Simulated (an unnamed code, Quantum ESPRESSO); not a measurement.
## BeCdO2 (invented, CuAu-ordered zincblende type): band edges in two programs

Wanted: the same band-edge quantities of BeCdO2 (invented, CuAu-ordered zincblende type) from two programs at one cell.

Main program and level: Quantum ESPRESSO 7.5 and the unnamed code; DFT PBE, scalar-relativistic, plane waves, GBRV ultrasoft pseudopotentials, in the first sound run; inputs show where later runs differ.

### Step 1. Starting point

Symmetry: P-4m2, No. 115, tetragonal system. The conventional cell has a = 3.015 Å, b = 3.015 Å, c = 4.870 Å, α = 90.00°, β = 90.00°, γ = 90.00°. Nearest to Be lie 4 O at 1.72 Å. Nearest to Cd lie 4 O at 2.20 Å. O has 2 Be at 1.72 Å and 2 Cd at 2.20 Å nearest. Farther neighbours and most contacts between anions are not listed.

### Step 2. Ground state, Quantum ESPRESSO

The self-consistent density of the unstrained cell, on which its band runs build.

Input file scf.in:

```
 &control
    calculation='scf',
    prefix='x',
    outdir='./tmp',
    pseudo_dir='./pseudo',
    tprnfor=.true.,
    tstress=.true.,
 /
 &system
    ibrav=0,
    nat=4,
    ntyp=3,
    ecutwfc=45.0,
    ecutrho=270.0,
    occupations='fixed',
    nbnd=16,
 /
 &electrons
    conv_thr=1.0d-12,
    mixing_beta=0.7,
    electron_maxstep=100,
 /
ATOMIC_SPECIES
 Be      9.0122  Be.upf
 Cd    112.4140  Cd.upf
 O      15.9990  O.upf
CELL_PARAMETERS angstrom
     3.014934969    0.000000000    0.000000000
     0.000000000    3.014934969    0.000000000
     0.000000000    0.000000000    4.869757661
ATOMIC_POSITIONS crystal
 Be     0.000000000   0.000000000   0.000000000
 Cd     0.500000000   0.500000000   0.500000000
 O      0.000000000   0.500000000   0.171344357
 O      0.500000000   0.000000000   0.828655643
K_POINTS automatic
 8 8 6 0 0 0
```

Started as:

```bash
$ OMP_NUM_THREADS=1 mpirun -n 4 pw.x -nk 4 -in scf.in > scf.out
```

What it wrote:

```text
Program PWSCF v.7.5

     This program is part of the open-source Quantum ESPRESSO suite
     for quantum simulation of materials; please cite
         "P. Giannozzi et al., J. Phys.:Condens. Matter 21 395502 (2009);
         "P. Giannozzi et al., J. Phys.:Condens. Matter 29 465901 (2017);
         "P. Giannozzi et al., J. Chem. Phys. 152 154105 (2020);
     in publications or presentations arising from this work. More details at

     Message from routine setup:
     using ibrav=0 with symmetry is DISCOURAGED, use correct ibrav instead

     G-vector sticks info
     --------------------
     sticks:   dense  smooth     PW     G-vecs:    dense   smooth      PW
     Sum         697     473    145                22337    12143    2159

     Using Slab Decomposition

     bravais-lattice index     =            0
     lattice parameter (alat)  =       5.6974  a.u.
     unit-cell volume          =     298.7169 (a.u.)^3
     number of atoms/cell      =            4
     number of atomic types    =            3
     number of electrons       =        28.00
     number of Kohn-Sham states=           16
     kinetic-energy cutoff     =      45.0000  Ry
     charge density cutoff     =     270.0000  Ry
     scf convergence threshold =      1.0E-12
     mixing beta               =       0.7000
     number of iterations used =            8  plain     mixing
     Exchange-correlation= SLA  PW   PBE  PBE
                           (   1   4   3   4   0   0   0)

     celldm(1)=   5.697401  celldm(2)=   0.000000  celldm(3)=   0.000000
     celldm(4)=   0.000000  celldm(5)=   0.000000  celldm(6)=   0.000000

     crystal axes: (cart. coord. in units of alat)
               a(1) = (   1.000000   0.000000   0.000000 )
               a(2) = (   0.000000   1.000000   0.000000 )
               a(3) = (   0.000000   0.000000   1.615212 )

     reciprocal axes: (cart. coord. in units 2 pi/alat)
               b(1) = (  1.000000  0.000000  0.000000 )
               b(2) = (  0.000000  1.000000  0.000000 )
               b(3) = (  0.000000  0.000000  0.619114 )

     PseudoPot. # 1 for Be read from file:
     ./pseudo/Be.upf
     Pseudo is Ultrasoft, Zval =  4.0
     Using radial grid of  769 points,  6 beta functions with:
                l(1) =   0
                l(2) =   0
                l(3) =   0
                l(4) =   1
                l(5) =   1
                l(6) =   2
     Q(r) pseudized with 10 coefficients,  rinner =    1.000   1.000   1.000
                                                       1.000   1.000

     PseudoPot. # 2 for Cd read from file:
     ./pseudo/Cd.upf
     Pseudo is Ultrasoft + core correction, Zval = 12.0
     Using radial grid of  889 points,  6 beta functions with:
                l(1) =   0
                l(2) =   0
                l(3) =   1
                l(4) =   1
                l(5) =   2
                l(6) =   2
     Q(r) pseudized with  6 coefficients,  rinner =    1.000   1.000   1.000
                                                       1.000   1.000

     PseudoPot. # 3 for O  read from file:
     ./pseudo/O.upf
     Pseudo is Ultrasoft + core correction, Zval =  6.0
     Using radial grid of  737 points,  5 beta functions with:
                l(1) =   0
                l(2) =   0
                l(3) =   1
                l(4) =   1
                l(5) =   2
     Q(r) pseudized with  8 coefficients,  rinner =    0.900   0.900   0.900
                                                       0.900   0.900

     atomic species   valence    mass     pseudopotential
     Be                4.00     9.01220     Be( 1.00)
     Cd               12.00   112.41400     Cd( 1.00)
     O                 6.00    15.99900     O ( 1.00)

      8 Sym. Ops. (no inversion) found

   Cartesian axes

     site n.     atom                  positions (alat units)
         1        Be     tau(   1) = (   0.0000000   0.0000000   0.0000000  )
         2        Cd     tau(   2) = (   0.5000000   0.5000000   0.8076058  )
         3        O      tau(   3) = (   0.0000000   0.5000000   0.2767574  )
         4        O      tau(   4) = (   0.5000000   0.0000000   1.3384541  )

     number of k points=    60
                       cart. coord. in units 2pi/alat
        k(    1) = (   0.0000000   0.0000000   0.0000000), wk =   0.0052083
        k(    2) = (   0.0000000   0.0000000   0.1031857), wk =   0.0104167
        k(    3) = (   0.0000000   0.0000000   0.2063713), wk =   0.0104167
        k(    4) = (   0.0000000   0.0000000  -0.3095570), wk =   0.0052083
        k(    5) = (   0.0000000   0.1250000   0.0000000), wk =   0.0208333
        k(    6) = (   0.0000000   0.1250000   0.1031857), wk =   0.0416667
        k(    7) = (   0.0000000   0.1250000   0.2063713), wk =   0.0416667
        k(    8) = (   0.0000000   0.1250000  -0.3095570), wk =   0.0208333
        k(    9) = (   0.0000000   0.2500000   0.0000000), wk =   0.0208333
        k(   10) = (   0.0000000   0.2500000   0.1031857), wk =   0.0416667
        k(   11) = (   0.0000000   0.2500000   0.2063713), wk =   0.0416667
        k(   12) = (   0.0000000   0.2500000  -0.3095570), wk =   0.0208333
        k(   13) = (   0.0000000   0.3750000   0.0000000), wk =   0.0208333
        k(   14) = (   0.0000000   0.3750000   0.1031857), wk =   0.0416667
        k(   15) = (   0.0000000   0.3750000   0.2063713), wk =   0.0416667
        k(   16) = (   0.0000000   0.3750000  -0.3095570), wk =   0.0208333
[...]
k(   53) = (   0.3750000  -0.5000000   0.0000000), wk =   0.0208333
        k(   54) = (   0.3750000  -0.5000000   0.1031857), wk =   0.0416667
        k(   55) = (   0.3750000  -0.5000000   0.2063713), wk =   0.0416667
        k(   56) = (   0.3750000  -0.5000000  -0.3095570), wk =   0.0208333
        k(   57) = (  -0.5000000  -0.5000000   0.0000000), wk =   0.0052083
        k(   58) = (  -0.5000000  -0.5000000   0.1031857), wk =   0.0104167
        k(   59) = (  -0.5000000  -0.5000000   0.2063713), wk =   0.0104167
        k(   60) = (  -0.5000000  -0.5000000  -0.3095570), wk =   0.0052083

     Dense  grid:    22337 G-vectors     FFT dimensions: (  30,  30,  50)

     Smooth grid:    12143 G-vectors     FFT dimensions: (  25,  25,  40)

     Check: negative core charge=   -0.000002

     Initial potential from superposition of free atoms

     starting charge      27.4998, renormalised to      28.0000

     negative rho (up, down):  2.152E-02 0.000E+00
     Starting wfcs are   22 randomized atomic wfcs

     per-process dynamical memory:    30.8 Mb

     Self-consistent Calculation

     iteration #  1     ecut=    45.00 Ry     beta= 0.70
[...]
Davidson diagonalization with overlap
     ethr =  1.00E-13,  avg # of iterations =  2.0

     negative rho (up, down):  2.226E-02 0.000E+00

     End of self-consistent calculation

          k = 0.0000 0.0000 0.0000 (  1515 PWs)   bands (ev):

   -90.0510 -10.1648  -8.8170  -0.1030   0.2920   0.8496   0.8496   1.2100
     2.9968   4.8440   4.8440   6.0947   7.7038   7.7038   8.5999  14.0906

          k = 0.0000 0.0000 0.1032 (  1503 PWs)   bands (ev):

   -90.0509 -10.1245  -8.8660  -0.1725   0.3206   0.8293   0.8293   1.2101
     3.1158   4.9429   4.9429   5.7887   7.6061   7.6061   9.1294  14.0027

          k = 0.0000 0.0000 0.2064 (  1508 PWs)   bands (ev):

   -90.0509 -10.0331  -8.9750  -0.2840   0.3573   0.7899   0.7899   1.2102
     3.3667   5.1620   5.1620   5.3169   7.3883   7.3883  10.1723  13.7453

          k = 0.0000 0.0000-0.3096 (  1532 PWs)   bands (ev):

   -90.0510  -9.9796  -9.0373  -0.3315   0.3702   0.7709   0.7709   1.2102
     3.5054   5.1066   5.2871   5.2871   7.2633   7.2633  10.7957  13.5043

          k = 0.0000 0.1250 0.0000 (  1522 PWs)   bands (ev):

   -90.0509 -10.0802  -8.8245  -0.0379   0.3904   0.7863   0.8636   1.1407
     3.1020   4.3420   4.9402   6.2309   7.0890   7.6714   9.3167  14.2785

          k = 0.0000 0.1250 0.1032 (  1521 PWs)   bands (ev):

   -90.0509 -10.0429  -8.8683  -0.0989   0.4148   0.7709   0.8453   1.1416
     3.1050   4.5494   5.0271   5.9150   7.1728   7.5875   9.6269  14.2497

          k = 0.0000 0.1250 0.2064 (  1516 PWs)   bands (ev):

   -90.0509  -9.9586  -8.9658  -0.1996   0.4490   0.7328   0.8100   1.1431
     3.1635   4.9047   5.2176   5.5471   7.0718   7.4022  10.3592  14.1446

          k = 0.0000 0.1250-0.3096 (  1516 PWs)   bands (ev):

   -90.0509  -9.9095  -9.0214  -0.2433   0.4626   0.7107   0.7928   1.1438
     3.2140   4.9716   5.3245   5.5366   6.9410   7.2974  10.8052  14.0361

          k = 0.0000 0.2500 0.0000 (  1524 PWs)   bands (ev):

[...]
k = 0.0000 0.2500 0.1032 (  1516 PWs)   bands (ev):

[...]
k = 0.0000 0.2500 0.2064 (  1512 PWs)   bands (ev):

[...]
k = 0.0000 0.2500-0.3096 (  1516 PWs)   bands (ev):

[...]
k = 0.0000 0.3750 0.0000 (  1534 PWs)   bands (ev):

[...]
k = 0.0000 0.3750 0.1032 (  1525 PWs)   bands (ev):

[...]
k = 0.0000 0.3750 0.2064 (  1506 PWs)   bands (ev):

[...]
k = 0.0000 0.3750-0.3096 (  1514 PWs)   bands (ev):

[...]
k = 0.0000-0.5000 0.0000 (  1508 PWs)   bands (ev):

[...]
k = 0.0000-0.5000 0.1032 (  1524 PWs)   bands (ev):

[...]
k = 0.0000-0.5000 0.2064 (  1528 PWs)   bands (ev):

[...]
k = 0.0000-0.5000-0.3096 (  1512 PWs)   bands (ev):

[...]
k = 0.1250 0.1250 0.0000 (  1523 PWs)   bands (ev):

[...]
k = 0.1250 0.1250 0.1032 (  1516 PWs)   bands (ev):

[...]
k = 0.1250 0.1250 0.2064 (  1517 PWs)   bands (ev):

[...]
k = 0.1250 0.1250-0.3096 (  1532 PWs)   bands (ev):

[...]
k = 0.1250 0.2500 0.0000 (  1515 PWs)   bands (ev):

[...]
k = 0.1250 0.2500-0.3096 (  1526 PWs)   bands (ev):

[...]
k = 0.1250 0.3750-0.3096 (  1512 PWs)   bands (ev):

[...]
k = 0.1250-0.5000 0.0000 (  1520 PWs)   bands (ev):

[...]
k = 0.1250-0.5000 0.1032 (  1526 PWs)   bands (ev):

[...]
k = 0.1250-0.5000 0.2064 (  1522 PWs)   bands (ev):

[...]
k = 0.1250-0.5000-0.3096 (  1512 PWs)   bands (ev):

[...]
k = 0.2500 0.2500 0.1032 (  1524 PWs)   bands (ev):

[...]
k = 0.2500 0.2500 0.2064 (  1531 PWs)   bands (ev):

[...]
k = 0.2500 0.2500-0.3096 (  1526 PWs)   bands (ev):

[...]
k = 0.2500 0.3750 0.0000 (  1531 PWs)   bands (ev):

[...]
k = 0.2500 0.3750 0.1032 (  1525 PWs)   bands (ev):

[...]
k = 0.2500 0.3750 0.2064 (  1536 PWs)   bands (ev):

[...]
k = 0.2500 0.3750-0.3096 (  1532 PWs)   bands (ev):

[...]
k = 0.2500-0.5000 0.0000 (  1532 PWs)   bands (ev):

[...]
k = 0.2500-0.5000 0.1032 (  1528 PWs)   bands (ev):

[...]
k = 0.2500-0.5000 0.2064 (  1530 PWs)   bands (ev):

[...]
k = 0.2500-0.5000-0.3096 (  1536 PWs)   bands (ev):

[...]
k = 0.3750 0.3750 0.0000 (  1520 PWs)   bands (ev):

[...]
k = 0.3750 0.3750 0.1032 (  1520 PWs)   bands (ev):

[...]
k = 0.3750 0.3750 0.2064 (  1536 PWs)   bands (ev):

[...]
k = 0.3750 0.3750-0.3096 (  1546 PWs)   bands (ev):

[...]
k = 0.3750-0.5000 0.0000 (  1524 PWs)   bands (ev):

[...]
k = 0.3750-0.5000 0.1032 (  1522 PWs)   bands (ev):

[...]
k = 0.3750-0.5000 0.2064 (  1538 PWs)   bands (ev):

[...]
k = 0.3750-0.5000-0.3096 (  1556 PWs)   bands (ev):

[...]
k =-0.5000-0.5000 0.0000 (  1528 PWs)   bands (ev):

   -90.0506  -8.9450  -8.9450  -0.1591   0.5882   0.5882   0.6991   1.5082
     3.5310   4.5515   4.7416   5.7278   5.7278   6.1739  12.8306  12.8306

          k =-0.5000-0.5000 0.1032 (  1532 PWs)   bands (ev):

   -90.0506  -8.9471  -8.9471  -0.1413   0.6398   0.6398   0.7534   1.5053
     3.4083   4.6392   4.6563   5.5587   5.5587   6.1611  13.2070  13.2070

          k =-0.5000-0.5000 0.2064 (  1528 PWs)   bands (ev):

   -90.0506  -8.9512  -8.9512  -0.1044   0.7493   0.7493   0.8719   1.4969
     3.2068   4.4265   4.8204   5.2358   5.2358   6.1402  14.0785  14.0785

          k =-0.5000-0.5000-0.3096 (  1528 PWs)   bands (ev):

   -90.0506  -8.9533  -8.9533  -0.0853   0.8078   0.8078   0.9374   1.4908
     3.1188   4.3158   4.8890   5.0794   5.0794   6.1315  14.6430  14.6430

     highest occupied, lowest unoccupied level (ev):     7.7038    8.5999

!    total energy              =    -207.76211688 Ry
     estimated scf accuracy    <          5.1E-13 Ry

     The total energy is the sum of the following terms:
     one-electron contribution =     -49.86608738 Ry
     hartree contribution      =      42.76542477 Ry
     xc contribution           =     -59.19713125 Ry
     ewald contribution        =    -141.46432303 Ry

     convergence has been achieved in  14 iterations

     negative rho (up, down):  2.226E-02 0.000E+00

     Forces acting on atoms (cartesian axes, Ry/au):

     atom    1 type  1   force =     0.00000000    0.00000000    0.00000000
     atom    2 type  2   force =     0.00000000    0.00000000    0.00000000
     atom    3 type  3   force =     0.00000000    0.00000000   -0.00000856
     atom    4 type  3   force =     0.00000000    0.00000000    0.00000856

     Total force =     0.000012     Total SCF correction =     0.000001

     Computing stress (Cartesian axis) and pressure

     negative rho (up, down):  2.226E-02 0.000E+00
          total   stress  (Ry/bohr**3)                   (kbar)     P=        3.00
   0.00002485  -0.00000000   0.00000000            3.66       -0.00        0.00
  -0.00000000   0.00002485   0.00000000           -0.00        3.66        0.00
   0.00000000   0.00000000   0.00001155            0.00        0.00        1.70

     Writing all to output data dir ./tmp/x.save/ :
     XML data file, charge density, pseudopotentials, collected wavefunctions

   JOB DONE.
```

Wall time 8.2 s (4 MPI ranks of Arm Neoverse V2, shared host); peak memory 0.09 GiB.

This step gave:

- free energy: -2826.7476 eV
- energy per atom: -706.6869 eV
- volume per atom: 11.07 Å³
- pressure: 0.3007 GPa
- gap on the ground-state mesh: 0.8961 eV

At this level the gap is 0.90 eV on the k-mesh of the self-consistent run, which can miss the band edges.

[end of part 1 of 6]

[Launcher and loader lines and one remark on files are left out of these logs.]

[Logs are printed without paths, hosts, clocks, repeated set-up lines and the standing remarks that a program may print on its own settings, such as how far it seeks lower states.]

[Hosts, paths, dates, database ids (printed as entryN), source tags and the programs' standing remarks are cut or masked in the printed files.]
